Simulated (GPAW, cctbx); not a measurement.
## HfRh3: what bonding does to one electron reflection, worked out

HfRh3, Pm-3m (no. 221), a = 3.9521 Å, b = 3.9521 Å, c = 3.9521 Å, α = 90.00°, β = 90.00°, γ = 90.00°.

| atom | mult. | x | y | z |
| --- | --- | --- | --- | --- |
| Hf1 | 1 | 0 | 0 | 0 |
| Rh1 | 3 | 0 | 1/2 | 1/2 |

The structure was built from the Cu3Au structure type, with a starting volume within about 10 % of a database entry's, and then relaxed; it need not be the stable form.

A DFT run (GPAW, PBE, 450 eV, 6×6×6 k-points, Fermi–Dirac width 0.1 eV) gives the static X-ray structure factor of 111 as 163.663 e for the conventional cell; superposed free atoms give 164.252 e. **Problem.** Find the Fourier component V of the crystal potential and the two-beam extinction distance at 300 kV in both cases, then the holographic phase shift per nanometre.

## 1. Geometry

The cell volume is Ω = 61.73 Å³ and d(111) = 2.2817 Å, so g = 1/d = 0.4383 Å⁻¹.

## 2. The nuclei

Electrons feel nuclei as well as electrons, so the nuclear charges are summed with the same phases.

Phase sums Σ exp(2πi h·x), turned so that the total is real and positive: Hf +1.000, Rh +3.000. Then F_Z = 72 × (+1.000) + 45 × (+3.000) = 207.00 e. The electron term has the same sign for this reflection.

## 3. Mott–Bethe

Poisson's equation, term by term, gives V = (e/4πε₀)(F_Z − F)/(πΩg²), with e/4πε₀ = 14.3996 V Å.

The prefactor is 14.3996 × 2.2817²/(π × 61.73) = 0.38658 V per electron. Free atoms: (207.00 − 164.252) × 0.38658 = 16.526 V. Crystal: (207.00 − 163.663) × 0.38658 = 16.753 V. F changes by -0.36 % and V by +1.4 %: the same 0.59 e is measured against F_Z − F = 42.7 e in place of F = 164.3 e.

## 4. Extinction distance

In the two-beam case ξ = 1/(λU) with U = 2γm₀eV/h², that is ξ = 150.41 V Å²/(γλV).

At 300 kV, λ = 0.01969 Å and γ = 1.5871. Free atoms: ξ = 291 Å. Crystal: ξ = 287 Å. The thickness fringes go as sin²(πt/ξ), so the two patterns slip by a quarter of a period when t|1/ξ₁ − 1/ξ₀| = 1/4, at t ≈ 529 nm. Thermal motion, absorption and many-beam coupling, left out here, change a real pattern.

## 5. Phase shift

A slab run (normal [001], unrelaxed) gives a mean inner potential of 28.08 V; free atoms give 31.17 V. The phase shift is φ = C_E V₀ t, with C_E = (2π/λE)(E + m₀c²)/(E + 2m₀c²).

C_E = 6.526 × 10⁻³ rad/(V nm). The shift is 0.1833 rad/nm in the crystal and 0.2034 rad/nm for free atoms. A sample 50 nm thick gives φ = 9.16 rad; read with the free-atom value it would seem 45.1 nm thick.

## 6. Answer

V(111) is 16.75 V against 16.53 V, and ξ is 287 against 291 Å. The phase shift is 0.183 rad/nm, and free atoms would misjudge a thickness by -10 %. Limits: static atoms, two beams.

Wall times in the study that this comes from, which may hold more runs than are used here (HfRh3), on shared hosts:

| program | run | level | atoms | k-mesh | cutoff | hardware | wall time |
| --- | --- | --- | --- | --- | --- | --- | --- |
| GPAW | relaxation | PBE | 4 | 5×5×5 | 570 eV | 4 MPI ranks of Arm Neoverse N1 | 47 s |
| GPAW | SCF and density | PBE | 4 | 6×6×6 | 450 eV | 4 MPI ranks of Arm Neoverse N1 | 19 s |
| cctbx | structure factors | – | – | – | – | 1 thread of Arm Neoverse N1 | 0.44 s |
| GPAW | slab of the crystal | PBE | – | 4×4×1 | 450 eV | 4 MPI ranks of Arm Neoverse N1 | 2.4 min |

Each time is that of one step. Some steps read the files of earlier runs, which need not all be listed here.
